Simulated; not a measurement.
# Changing one interface of NiSi2/Si/NiSi2, part 7 of 7

The clean NiSi2/Si/NiSi2 junction against two with a changed interface. Both electrodes are NiSi2 fluorite(111) turned by 180 degrees (type B); the barrier is Si diamond(111) (whole bilayers). In the first transport cell, after relaxation, the nearest pair of electrode and barrier is Si–Si at 2.37 Å, along the normal, at the lower face and Si–Si at 2.37 Å, along the normal, at the upper one. Added layers are forced onto the same net, whatever their own spacing. All share a net of side 3.854 Å, which strains the lower electrode by +0.4 % and the barrier by -0.4 %, against typed lattice constants near PBE's. The first steps treat the bulk electrodes alone.

PBE DFT, plane waves, PAW files (the session's first sound run).

So far, transmission at the Fermi level (a spin, zone mean): step 4 (T(E) of the junction, inserted clean, atomic planes in the barrier 6) 0.106; step 5 (conductance on a fine mesh, inserted clean, atomic planes in the barrier 6) 0.0975; step 7 (the open system: T(E), inserted 1 monolayer of La at the left face, gap between …) 0.0882; step 8 (conductance on a fine mesh, inserted 1 monolayer of La at the left face, gap …) 0.0841; step 10 (the open system: T(E), inserted 1 monolayer of Ta at the left face, gap betwee.

## Step 11: Conductance, inserted 1 monolayer of Ta at the left face, gap between the electrodes 13.57 Å

Level of this step: PBE DFT, plane waves, PAW files; ballistic transmission by layer matching between semi-infinite leads.

The conductance of the changed junction, on the mesh and energies of the first conductance run.

input.yaml reads:

```yaml
crystal:
  lattice:
    - [3.854, 0.0, 0.0]
    - [-1.927, 3.3376619062, 0.0]
    - [0.0, 0.0, 78.459808807]
  atoms:
    - { symbol: Si, position: [0.0, 0.0, 0.089217653] }
    - { symbol: Si, position: [0.33333333, 0.66666667, 0.1091758736] }
    - { symbol: Ni, position: [0.0, 0.0, 0.1192998408] }
    - { symbol: Si, position: [0.66666667, 0.33333333, 0.1294238079] }
    - { symbol: Si, position: [0.0, 0.0, 0.1493820285] }
    - { symbol: Ni, position: [0.66666667, 0.33333333, 0.1595059957] }
    - { symbol: Si, position: [0.33333333, 0.66666667, 0.1696299628] }
    - { symbol: Si, position: [0.66666667, 0.33333333, 0.1895881834] }
    - { symbol: Ni, position: [0.33333333, 0.66666667, 0.1997121506] }
    - { symbol: Si, position: [0.0, 0.0, 0.2098361177] }
    - { symbol: Si, position: [0.33333333, 0.66666667, 0.2297943383] }
    - { symbol: Ni, position: [0.0, 0.0, 0.2399183055] }
    - { symbol: Si, position: [0.66666667, 0.33333333, 0.2500422726] }
    - { symbol: Si, position: [0.0, 0.0, 0.2700004932] }
    - { symbol: Ni, position: [0.66666667, 0.33333333, 0.2801244603] }
    - { symbol: Si, position: [0.33333333, 0.66666667, 0.2902484275] }
    - { symbol: Si, position: [0.66666667, 0.33333333, 0.3102066481] }
    - { symbol: Ni, position: [0.33333333, 0.66666667, 0.3203306152] }
    - { symbol: Si, position: [0.0, 0.0, 0.3304545824] }
    - { symbol: Si, position: [0.33333333, 0.66666667, 0.350412803] }
    - { symbol: Ni, position: [0.0, 0.0, 0.3605367701] }
    - { symbol: Si, position: [0.66666667, 0.33333333, 0.3706607373] }
    - { symbol: Si, position: [0.0, 0.0, 0.3906189579] }
    - { symbol: Ni, position: [0.66666667, 0.33333333, 0.400742925] }
    - { symbol: Si, position: [0.33333333, 0.66666667, 0.4149986304] }
    - { symbol: Ta, position: [0.66666667, 0.33333333, 0.432821405] }
    - { symbol: Si, position: [0.66666667, 0.33333333, 0.466494377] }
    - { symbol: Si, position: [0.0, 0.0, 0.4769849112] }
    - { symbol: Si, position: [0.0, 0.0, 0.5072753533] }
    - { symbol: Si, position: [0.33333333, 0.66666667, 0.5174190002] }
    - { symbol: Si, position: [0.33333333, 0.66666667, 0.5476589091] }
    - { symbol: Si, position: [0.66666667, 0.33333333, 0.5577453215] }
    - { symbol: Si, position: [0.66666667, 0.33333333, 0.5879842255] }
    - { symbol: Ni, position: [0.33333333, 0.66666667, 0.599257075] }
    - { symbol: Si, position: [0.0, 0.0, 0.6093810421] }
    - { symbol: Si, position: [0.33333333, 0.66666667, 0.6293392627] }
    - { symbol: Ni, position: [0.0, 0.0, 0.6394632299] }
    - { symbol: Si, position: [0.66666667, 0.33333333, 0.649587197] }
    - { symbol: Si, position: [0.0, 0.0, 0.6695454176] }
    - { symbol: Ni, position: [0.66666667, 0.33333333, 0.6796693848] }
    - { symbol: Si, position: [0.33333333, 0.66666667, 0.6897933519] }
    - { symbol: Si, position: [0.66666667, 0.33333333, 0.7097515725] }
    - { symbol: Ni, position: [0.33333333, 0.66666667, 0.7198755397] }
    - { symbol: Si, position: [0.0, 0.0, 0.7299995068] }
    - { symbol: Si, position: [0.33333333, 0.66666667, 0.7499577274] }
    - { symbol: Ni, position: [0.0, 0.0, 0.7600816945] }
    - { symbol: Si, position: [0.66666667, 0.33333333, 0.7702056617] }
    - { symbol: Si, position: [0.0, 0.0, 0.7901638823] }
    - { symbol: Ni, position: [0.66666667, 0.33333333, 0.8002878494] }
    - { symbol: Si, position: [0.33333333, 0.66666667, 0.8104118166] }
    - { symbol: Si, position: [0.66666667, 0.33333333, 0.8303700372] }
    - { symbol: Ni, position: [0.33333333, 0.66666667, 0.8404940043] }
    - { symbol: Si, position: [0.0, 0.0, 0.8506179715] }
    - { symbol: Si, position: [0.33333333, 0.66666667, 0.8705761921] }
    - { symbol: Ni, position: [0.0, 0.0, 0.8807001592] }
    - { symbol: Si, position: [0.66666667, 0.33333333, 0.8908241264] }
    - { symbol: Si, position: [0.0, 0.0, 0.910782347] }
kpoints:
  mp_grid: { grid: [8, 8, 1] }
scf:
  occupations: { method: fermi_dirac, width: 0.1 }
  max_iter: 150
hamiltonian:
  xc: pbe
output:
  transmission:
    kmesh: [24, 24]
    e_range: [-0.26, 0.27]
    de: 0.0375
    leads: [[10, 13], [43, 46]]
```

On the command line:

```sh
$ dft run input.yaml --threads 8 --pin off --max-ram 24576MiB --backend cpu --events-out ev --progress --plain --runs-dir out
```

Numbers of over 12 decimals in the logs are rounded to 6 here.

Log:

```text
[...]
Crystal: 57 atoms, lattice volume = 1009.256 Å³
Basis set: ecut = 420 eV, 19799 PW (Γ)
Bands: 288, of which v1, the nominal top of the filled ones, is band 231 counted from 1 (230 counted from 0)
Symmetry: 6 space group operations
[...]
k-points: 10 of 64 (time reversal used)
[...]
channels       : 1.019097e0 a spin
[...]
slowest decay  : 0.0189 /Å at (0.2083, 0.1667)
[...]
filled         : 18.9 meV under the level at which it is neutral
    channels       : 1.019097e0 a spin
[...]
slowest decay  : 0.0197 /Å at (0.3333, 0.1667)
  junction   : crystal 0 to crystal 1, 20.40 to 58.06 Å
    transmission   : 3.541903e-2 a spin
[...]
resistance     : 5.5155e-2 Ω µm² beyond half of each lead's own
[key lines of the parts left out:]
SCF converged after 12 iterations
Free energy (F): -128812.368537 eV
Fermi energy:    8.599035 eV
```

Elapsed: 4.7 min, on 8 threads of Arm Neoverse V2, shared host; peak memory 9.8 GiB.

One spin. Transmission, zone mean against energy, zero at the Fermi level:

| energy (eV) | transmission, zone mean |
| --- | --- |
| -0.260 | 0.0293 |
| -0.223 | 0.0211 |
| -0.185 | 0.0274 |
| -0.147 | 0.0420 |
| -0.110 | 0.0266 |
| -0.072 | 0.0390 |
| -0.035 | 0.0275 |
| 0.003 | 0.0354 |
| 0.040 | 0.0226 |
| 0.077 | 0.0327 |
| 0.115 | 0.0614 |
| 0.152 | 0.0659 |
| 0.190 | 0.0615 |
| 0.228 | 0.0474 |
| 0.265 | 0.0463 |

G = 1.8e13 S/m² (1/G = 0.0568 Ω µm²), 0.33 times the clean junction. The largest error estimate is 30 %, from the leads' potential steps. In the worse lead the potential repeats within 10 meV, which the program lets pass, though it still puts 30 % of error on the junction's conductance through them.

## Step 12: The runs side by side

This step: Conductance with and without an inserted layer.

No new run: the results side by side.

Ladder, by row:

| level | run | G (S/m²) | resistance beyond half of each lead's own (Ω µm²) | core seconds |
| --- | --- | --- | --- | --- |
| clean | converged | 5.33e13 | 0.01714 | 1308 |
| 1 monolayer of La at the left face | converged | 4.36e13 | 0.02135 | 1860 |
| 1 monolayer of Ta at the left face | converged | 1.76e13 | 0.05516 | 1888 |

## Step 13: What came out

```
conductance, clean                              : 5.3e13 S/m²
conductance, 1 monolayer of La at the left face : 4.4e13 S/m²
conductance, 1 monolayer of Ta at the left face : 1.8e13 S/m²
```

With 1 monolayer of La at the left face the conductance is 0.82 times that of the clean junction, a change inside the error estimates. With 1 monolayer of Ta at the left face the conductance is 0.33 times that of the clean junction. The program's largest error estimate on these conductances is 30 %, from the leads' potential steps, in the run that gave 1.8e13 S/m². No spin-orbit coupling, phonons, disorder or image charges enter; the interfaces are ordered, one cell wide and lattice-matched by strain. Semilocal gaps are too small, which can bring a band edge of the barrier nearer to the Fermi level than it is.

[Logs are printed without paths, hosts, clocks, repeated set-up lines and the standing remarks that a program may print on its own settings, such as how far it seeks lower states.]

[Hosts, paths, dates, database ids (printed as entryN), source tags and the programs' standing remarks are cut or masked in the printed files.]
